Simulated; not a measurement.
# Ca2H3F (built on the sites of a database entry of Ca2H3Br): phonon inputs changed, part 2 of 3

Which inputs matter for the phonons of Ca2H3F (built on the sites of a database entry of Ca2H3Br), and which break the run?

DFT RPBE, scalar-relativistic, plane waves, PAW.

So far. Step 2 (Modes at Γ): Before it was imposed, the acoustic sum rule was missed by 2.2e-4 eV/Å² and the charge sum rule by 0.0021 e. Small misses are needed for a sound result but don't prove that mesh and cutoff are converged. The lowest optical mode is real, 93.0 cm⁻¹.

The structure was built from a prototype and need not be the compound's stable phase.

## 3. The dispersion

Stability and thermal properties need the whole zone. Linear response on a 3×3×2 q mesh gives force constants as far as a supercell of that size would, and the tensors from the zone-centre run are typed in so that the long-range dipole term is interpolated apart.

input.yaml

```yaml
crystal:
  lattice:
    - [3.78546522, 2.8981e-06, 0.0]
    - [-1.8927351198, 3.2783075966, 0.0]
    - [0.0, 0.0, 5.9327754861]
  atoms:
    - { symbol: Ca, position: [0.6666666667, 0.3333333333, 0.2258894908] }
    - { symbol: Ca, position: [0.3333333333, 0.6666666667, 0.7741105092] }
    - { symbol: H, position: [0.6666666667, 0.3333333333, 0.8130531119] }
    - { symbol: H, position: [0.3333333333, 0.6666666667, 0.1869468881] }
    - { symbol: H, position: [0.0, 0.0, 0.0] }
    - { symbol: F, position: [0.0, 0.0, 0.5] }
kpoints:
  mp_grid: { grid: [9, 9, 4] }
hamiltonian:
  xc: rpbe
scf:
  occupations: { method: fixed }
output:
  eigenvalues: true
phonons:
  method: dfpt
  qmesh: [3, 3, 2]
  temperatures: { t_max: 1000, t_step: 50 }
  qpath:
    path:
      - [[0.0, 0.0, 0.0], [0.5, 0.0, 0.0], [0.33333333, 0.33333333, 0.0], [0.0, 0.0, 0.0], [0.0, 0.0, 0.5], [0.5, 0.0, 0.5], [0.33333333, 0.33333333, 0.5], [0.0, 0.0, 0.5]]
      - [[0.5, 0.0, 0.5], [0.5, 0.0, 0.0]]
      - [[0.33333333, 0.33333333, 0.5], [0.33333333, 0.33333333, 0.0]]
    npoints: 10
  non_analytic_term:
    high_frequency_dielectric_tensor: [[4.3734, 0.0, 0.0], [0.0, 4.3734, 0.0], [0.0, 0.0, 3.5004]]
    born_effective_charges:
      - { species: Ca, tensor: [[2.3243, 0.0, 0.0], [0.0, 2.3243, 0.0], [0.0, 0.0, 2.0016]] }
      - { species: Ca, tensor: [[2.3243, 0.0, 0.0], [0.0, 2.3243, 0.0], [0.0, 0.0, 2.0016]] }
      - { species: H, tensor: [[-1.0192, 0.0, 0.0], [0.0, -1.0192, 0.0], [0.0, 0.0, -0.7988]] }
      - { species: H, tensor: [[-1.0192, 0.0, 0.0], [0.0, -1.0192, 0.0], [0.0, 0.0, -0.7988]] }
      - { species: H, tensor: [[-1.254, 0.0, 0.0], [0.0, -1.254, 0.0], [0.0, 0.0, -0.6926]] }
      - { species: F, tensor: [[-1.3563, 0.0, 0.0], [0.0, -1.3563, 0.0], [0.0, 0.0, -1.7128]] }
    source: "zone-centre run at this cell"
```

Started as:

```console
$ dft run input.yaml --threads 8 --pin off --max-ram 14336MiB --backend cpu --events-out ev --progress --plain --runs-dir out
```

Numbers of over 12 decimals in the logs are rounded to 6 here.

The log of the run:

```text
Warning: phonons: the dynamical matrix that this run interpolates holds no multipole term above the dipole-dipole one, and a site of this crystal is no centre of inversion, so its interpolated transverse optical and acoustic branches and sound speeds can stay off near Gamma, and the density of states and the thermodynamics with them. What a run solves at a wave vector of phonons.qpoints, Gamma apart, where the deck admits one, is free of this, and under fd what a larger phonons.supercell samples
[...]
Crystal: 6 atoms, lattice volume = 73.625 Å³
Basis set: ecut = 420 eV, 1459 PW (Γ), exchange–correlation on 54×54×80 points (8 copies of the dense FFT grid, shifted against one another)
Bands: 21, of which v1, the nominal top of the filled ones, is band 15 counted from 1 (14 counted from 0)
Symmetry: 12 space group operations
k-points: 43 of 324
[...]
SCF iter   1: F=—  HF=-4505.511420 eV  |F-HF|=—  |Δ(HF+E_count)|=         —  Δρ=5.53e-3  dr2=2.03e-2  ethr=1.77e-3  ⟨swp⟩=4.1  Hψ=3922  notcnv=0  defer=104
[...]
SCF iter  10: F=-4505.509292 eV  HF=-4505.509292 eV  |F-HF|=2.73e-12  |Δ(HF+E_count)|=  8.00e-11  Δρ=4.97e-8  dr2=1.34e-12  ethr=1.00e-12  ⟨swp⟩=12.4  Hψ=6213  notcnv=0
SCF 1 converged in 10 iterations: F = -4505.509292 eV  dr2 = 1.34e-12
[...]
NSCF: frozen V_eff on 43 k-points
[...]
DFPT response loops at q = (0, 0, 0) (fractional): preconditioner auto → Resta (q_TF=auto, 2.349 Å⁻¹)  ε∞=5.9 (no band partly filled); β = 1.00, the filter's whole step (`scf.mixing.beta` (0.50) is not read by the response loops at its default; to damp them type it under 1.00, their step now; it binds the ground state too); Broyden in place of MSR1
[...]
SCF converged after 10 iterations
Free energy (F): -4505.509292 eV
[...]
Internal energy: -4505.509292 eV  (E = F + TS)
E sigma→0 (E₀):  -4505.509292 eV
Fermi energy:    7.114075 eV
[...]
--- Band table (eV; the first three rows and the last of 43) ---
  k-point 0: bands = [... 11 lower, 1.4187, 1.4187, 3.7460, 6.7799, 9.9933, 10.0748, 10.0748, 10.1966, ... 2 higher]
  k-point 1: bands = [... 11 lower, 1.4166, 1.5754, 3.4652, 6.9193, 9.5417, 9.8763, 9.8763, 10.3141, ... 2 higher]
  k-point 2: bands = [... 11 lower, 1.4144, 2.2351, 2.9638, 7.1141, 9.0408, 9.7475, 9.7475, 10.4134, ... 2 higher]
  k-point 42: bands = [... 11 lower, 1.2463, 3.5984, 3.5984, 3.8892, 9.2983, 9.2983, 10.5710, 11.3656, ... 2 higher]
--- Phonons (Γ-DFPT): 8 representative perturbations + reference (Σ response iterations 31) ---
  ASR residual: 2.547e-5 → 0.000e0 eV/Å²; symmetrization residual: 1.044e-6 eV/Å²
  ASR residual per site (eV/Å²): 2.20e-5 2.20e-5 2.55e-5 2.55e-5 2.15e-5 1.31e-5
[...]
--- Phonons (arbitrary-q DFPT): 6 irreducible q on the 3×3×2 mesh ---
  q = [0.0000, 0.0000, 0.0000] (star 1, of the zone-centre solve; hermiticity 4.60e-7, symmetrization 6.44e-8): -0.00 0.00 0.00 93.01 93.01 128.91 138.02 138.02 194.42 581.09 581.09 651.52 727.64 830.37 1123.40 1123.40 1152.88 1152.88
  q = [0.0000, 0.0000, -0.5000] (star 1, 8 solved perturbations in 824 linear systems a pass and spin channel, the states on 163 of 324 k-point pairs; hermiticity 5.34e-6, symmetrization 2.93e-6): 67.73 67.73 87.14 87.14 114.05 128.28 128.28 154.42 298.43 581.28 581.28 729.07 766.48 930.85 1122.18 1122.18 1153.91 1153.91
[...]
sum rule: each row above includes the acoustic sum rule's correction from the zone centre's row sums; it moved no ω² by more than (2.62 cm⁻¹)²
  mesh force constants: q→R imaginary residual 0.00e0; ASR residual 2.547e-5 → 0.000e0 eV/Å²; symmetrization residual 6.217e-15 eV/Å²
  interpolated dispersion: 94 rows × 18 modes
  density of states and harmonic sums: on the 21×21×12 q-mesh, interpolated from the force constants of a 3×3×2 supercell (with the dipole–dipole term of supplied tensors)
  largest difference from the sums on the solved wave vectors: F 6.33e-2 eV, S 8.38e-5 and C_V 1.97e-5 eV/K
  zero-point energy: 0.564177 eV/cell   skipped modes (ω ≤ 0): 864, of them read as no rigid motion or as one in doubt: 861 (1.711e0 modes/cell left out, lowest -183.17 cm⁻¹)   left out of the sums: 9.51e-2 of the cell's modes: C_V's classical limit lies that fraction below 3 k_B per atom; for a crystal, a wire or a layer, F and S can be off by more, and a phonons.interpolated_qmesh denser along its periods is the remedy for the sampling
```

Run time: 2.8 min. Hardware: 8 threads of Arm Neoverse V2, shared host; peak memory 1.4 GiB; 21 min of CPU time.

This step gave:

* sum-rule residual before enforcement: 2.55e-5 eV/Å²
* lowest frequency on the path: -184.6 cm⁻¹
* highest frequency on the path or at a solved wavevector: 1247 cm⁻¹
* lowest mode on the q mesh (acoustic modes at Γ apart): -136.8 cm⁻¹

Frequencies (cm⁻¹) solved at each irreducible wavevector; negative means imaginary. Frequencies by wavevector, by row:

| q in reciprocal lattice units | star | mode 1 | mode 2 | mode 3 | mode 4 | mode 16 | mode 17 | mode 18 |
| --- | --- | --- | --- | --- | --- | --- | --- | --- |
| 0 0 0 | 1 | 0 | 0 | 0 | 93 | 1123 | 1153 | 1153 |
| 0 0 -0.5 | 1 | 67.7 | 67.7 | 87.1 | 87.1 | 1122 | 1154 | 1154 |
| 0 0.3333 0 | 6 | -124 | -52.3 | 101.8 | 112.5 | 1150 | 1180 | 1212 |
| 0 0.3333 -0.5 | 6 | -88.6 | -44.3 | 103 | 112.1 | 1150 | 1187 | 1195 |
| 0.3333 0.3333 0 | 2 | -96 | -96 | 87 | 146 | 1138 | 1191 | 1191 |
| 0.3333 0.3333 -0.5 | 2 | -136.8 | -136.8 | 114.1 | 114.1 | 1139 | 1191 | 1191 |

Symmetry leaves 6 wavevectors to solve. The lowest mode among them, the acoustic zeros apart, lies at q = (0.333, 0.333, -0.5) and is imaginary, 136.8i cm⁻¹, so the energy falls along it. Between them the interpolated path dips to 185i cm⁻¹.

## 4. Test: looser force threshold

The change under test: looser force threshold. Small displacements give small forces, which a loose threshold can swamp. Against the base run the input also has finite displacements, to which this key belongs, in place of linear response, in the unit cell, no typed dielectric and Born tensors and a cap on SCF iterations.

input.yaml, the sections that differ from step 3:

```yaml
scf:
  occupations: { method: fixed }
  max_iter: 100
phonons:
  method: fd
  supercell: [1, 1, 1]
  dr2_threshold: 0.0001
  amplitude: 0.002
# crystal, kpoints, hamiltonian, output: as in step 3
```

The log of the run:

```text
Warning: phonons.dr2_threshold = 1e-4 eV is looser than this run's default, which is 1e-7 eV or tighter. The error in the forces grows as the threshold's square root, so leave the key out unless less accurate forces are enough
[...]
Crystal: 6 atoms, lattice volume = 73.625 Å³
Basis set: ecut = 420 eV, 1459 PW (Γ), exchange–correlation on 54×54×80 points (8 copies of the dense FFT grid, shifted against one another)
Bands: 21, of which v1, the nominal top of the filled ones, is band 15 counted from 1 (14 counted from 0)
Symmetry: 12 space group operations
k-points: 43 of 324
[...]
SCF iter   1: F=—  HF=-4505.511377 eV  |F-HF|=—  |Δ(HF+E_count)|=         —  Δρ=5.52e-3  dr2=2.03e-2  ethr=1.77e-3  ⟨swp⟩=4.1  Hψ=3922  notcnv=0  defer=104
[...]
SCF iter   6: F=-4505.509292 eV  HF=-4505.509291 eV  |F-HF|=3.07e-7  |Δ(HF+E_count)|=   5.32e-6  Δρ=1.49e-5  dr2=3.01e-7  ethr=1.13e-8  ⟨swp⟩=9.8  Hψ=6770  notcnv=0
SCF 1 converged in 6 iterations: F = -4505.509292 eV  dr2 = 3.01e-7
[...]
Symmetry: 2 space group operations
k-points: 95 of 324 (time reversal used)
[...]
iter 1 solved again at ethr=2.62e-8 eV; its pass at ethr=3.10e-3 eV (dr2=7.86e-6 eV) is discarded
[...]
SCF iter   2: F=-4505.509287 eV  HF=-4505.509288 eV  |F-HF|=1.10e-6  |Δ(HF+E_count)|=   6.62e-5  Δρ=5.82e-5  dr2=3.07e-6  ethr=2.62e-8  ⟨swp⟩=3.1  Hψ=8225  notcnv=0
SCF 2 converged in 2 iterations: F = -4505.509287 eV  dr2 = 3.07e-6
[...]
SCF iter   3: F=-4505.509289 eV  HF=-4505.509289 eV  |F-HF|=6.09e-8  |Δ(HF+E_count)|=   3.76e-6  Δρ=2.33e-5  dr2=1.90e-7  ethr=3.32e-8  ⟨swp⟩=5.1  Hψ=7034  notcnv=0
SCF 3 converged in 3 iterations: F = -4505.509289 eV  dr2 = 1.90e-7
[...]
SCF iter   2: F=-4505.509284 eV  HF=-4505.509286 eV  |F-HF|=1.18e-6  |Δ(HF+E_count)|=   6.54e-5  Δρ=7.13e-5  dr2=3.61e-6  ethr=3.04e-8  ⟨swp⟩=3.4  Hψ=8197  notcnv=0
SCF 4 converged in 2 iterations: F = -4505.509284 eV  dr2 = 3.61e-6
[...]
SCF iter   2: F=-4505.509284 eV  HF=-4505.509284 eV  |F-HF|=3.68e-7  |Δ(HF+E_count)|=   6.76e-5  Δρ=4.33e-5  dr2=1.73e-6  ethr=1.66e-8  ⟨swp⟩=5.0  Hψ=6919  notcnv=0
SCF 5 converged in 2 iterations: F = -4505.509284 eV  dr2 = 1.73e-6
[...]
SCF iter   2: F=-4505.509283 eV  HF=-4505.509286 eV  |F-HF|=2.21e-6  |Δ(HF+E_count)|=   6.20e-5  Δρ=5.79e-5  dr2=3.80e-6  ethr=3.22e-8  ⟨swp⟩=3.9  Hψ=8334  notcnv=0
SCF 6 converged in 2 iterations: F = -4505.509283 eV  dr2 = 3.80e-6
[...]
SCF iter   2: F=-4505.509283 eV  HF=-4505.509283 eV  |F-HF|=1.53e-7  |Δ(HF+E_count)|=   6.91e-5  Δρ=3.61e-5  dr2=9.40e-7  ethr=9.88e-9  ⟨swp⟩=5.0  Hψ=6904  notcnv=0
SCF 7 converged in 2 iterations: F = -4505.509283 eV  dr2 = 9.40e-7
SCF converged after 6 iterations
Free energy (F): -4505.509292 eV
[...]
Internal energy: -4505.509292 eV  (E = F + TS)
E sigma→0 (E₀):  -4505.509292 eV
Fermi energy:    7.113904 eV
[...]
--- Forces (eV/Å), atoms counted from 1 ---
  atom   1  Ca     0.00000000    -0.00000000    -0.00130562
  atom   2  Ca     0.00000000     0.00000000     0.00130562
  atom   3  H     -0.00000000     0.00000000    -0.00004077
  atom   4  H     -0.00000000    -0.00000000     0.00004077
  atom   5  H      0.00000000     0.00000000     0.00000000
  atom   6  F      0.00000000    -0.00000000     0.00000000
  max |Σ_I F_I| component: 1.79e-17 eV/Å
--- Band table (eV; the first three rows and the last of 43) ---
  k-point 0: bands = [... 11 lower, 1.4191, 1.4191, 3.7460, 6.7796, 9.9927, 10.0747, 10.0747, 10.1965, ... 2 higher]
  k-point 1: bands = [... 11 lower, 1.4171, 1.5754, 3.4651, 6.9191, 9.5409, 9.8762, 9.8762, 10.3140, ... 2 higher]
  k-point 2: bands = [... 11 lower, 1.4149, 2.2352, 2.9637, 7.1139, 9.0400, 9.7473, 9.7473, 10.4133, ... 2 higher]
  k-point 42: bands = [... 11 lower, 1.2466, 3.5983, 3.5983, 3.8890, 9.2980, 9.2980, 10.5710, 11.3654, ... 2 higher]
--- Phonons: 6 displaced members + reference (amplitude 0.002 Å, Σ member SCF iterations 13) ---
  symmetry images taken by strict's conditions (phonons.symmetry_images: auto; settled by no image being taken that strict refuses)
  ASR residual: 1.398e0 → 0.000e0 eV/Å²; symmetrization residual: 3.300e-1 eV/Å²
  largest component of a force at the reference: 1.3e-3 eV/Å
  ASR residual per site (eV/Å²): 8.60e-1 8.60e-1 1.09e0 1.09e0 1.40e0 1.34e0
[...]
```

The job ended after 4.8 s (8 threads; peak memory 0.54 GiB).

The run finished. A setting was moved off its sound value on purpose, so it serves as a test and not as the result.

The fault put into the input: a force threshold too loose for the displacement.

[end of part 2 of 3]

[Logs are printed without paths, hosts, clocks, repeated set-up lines and the standing remarks that a program may print on its own settings, such as how far it seeks lower states.]

[Hosts, paths, dates, database ids (printed as entryN), source tags and the programs' standing remarks are cut or masked in the printed files.]
